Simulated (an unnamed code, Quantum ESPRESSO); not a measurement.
## ZrN (rock salt): bulk modulus from a few volumes

How stiff is rock salt ZrN under hydrostatic load? Each row relaxes cell and atoms at a set pressure. The phase is followed to these pressures whether or not it stays the stable one.

Calculated with the unnamed code, PBEsol, PAW files of the set soft_1, cutoff 600 eV, Fermi–Dirac smearing 0.05 eV, k-mesh 16×16×16, no spin polarisation, no spin-orbit coupling.

Reference cell, relaxed at zero pressure with PBEsol (Fm-3m): a = 3.2192 Å, b = 3.2192 Å, c = 3.2192 Å, α = 60.00°, β = 60.00°, γ = 60.00°.

```csv
atom,x,y,z
Zr,0.0000,0.0000,0.0000
N,0.5000,0.5000,0.5000
```

```csv
V (Å³/atom),V/V0,P (GPa),E − E0 (meV/atom)
11.9781,1.0155,−4.000,2.3
11.5859,0.9823,4.998,3.2
11.3952,0.9661,9.983,12.1
11.2184,0.9511,15.000,25.8
10.7612,0.9123,30.001,89.3
```

V0 = 11.7953 Å³ an atom, where the residual pressure P0 is −0.002 GPa. **Question.** Fit the Birch–Murnaghan law and give the pressure and the energy at V = 11.0553 Å³ an atom, a row left out above.

With the Eulerian strain f = ½[(V0/V)^(2/3) − 1] and F = (P − P0)/[3f(1 + 2f)^(5/2)], the third-order law is the line F = B0 + (3/2) B0 (B′ − 4) f.

| f | F (GPa) |
| --- | --- |
| 0.03154 | 272.13 |
| 0.01700 | 270.61 |
| 0.01164 | 270.04 |
| 0.00601 | 269.31 |
| −0.00510 | 268.09 |

A straight line through the 5 rows: the means are 0.01222 for f and 270.04 for F, Σ(Δx)² = 0.000735 and ΣΔxΔy = 0.08141, so the slope is 0.08141/0.000735 = 110.76 and the intercept 270.04 − (110.76)(0.01222) = 268.68.

Hence B0 = 268.7 GPa and B′ = 4 + (110.8)/(1.5 × 268.7) = 4.27. For the withheld volume f = 0.02207, F = 271.13 GPa and P = 20.00 GPa. The run itself gives 20.00 GPa, so the estimate misses by 0.00 GPa, a rounding's worth.

Integrating the same law gives E − E0 = (9/2) B0 V0 f²[1 + (B′ − 4) f] + P0(V0 − V), with 1 GPa Å³ = 6.2415 meV: 43.6 meV an atom. The run itself gives 43.6 meV, so the estimate misses by 0.0 meV, a rounding's worth.

The same fit over all rows at other levels or in other programs gives B0 = 269 GPa with PBEsol (Quantum ESPRESSO, GBRV).

Measured cost of this study's runs, whether or not they are used above (cell relaxation, PBEsol, ZrN, 2 atoms, k-mesh 16×16×16), on shared hosts:

| program | cutoff | hardware | runs | wall time |
| --- | --- | --- | --- | --- |
| unnamed code | 600 eV | 4 threads of Arm Neoverse V2 | 8 | 2 to 5.7 s each |

[Logs are printed without paths, hosts, clocks, repeated set-up lines and the standing remarks that a program may print on its own settings, such as how far it seeks lower states.]

[This study's Quantum ESPRESSO runs used version 7.5.]
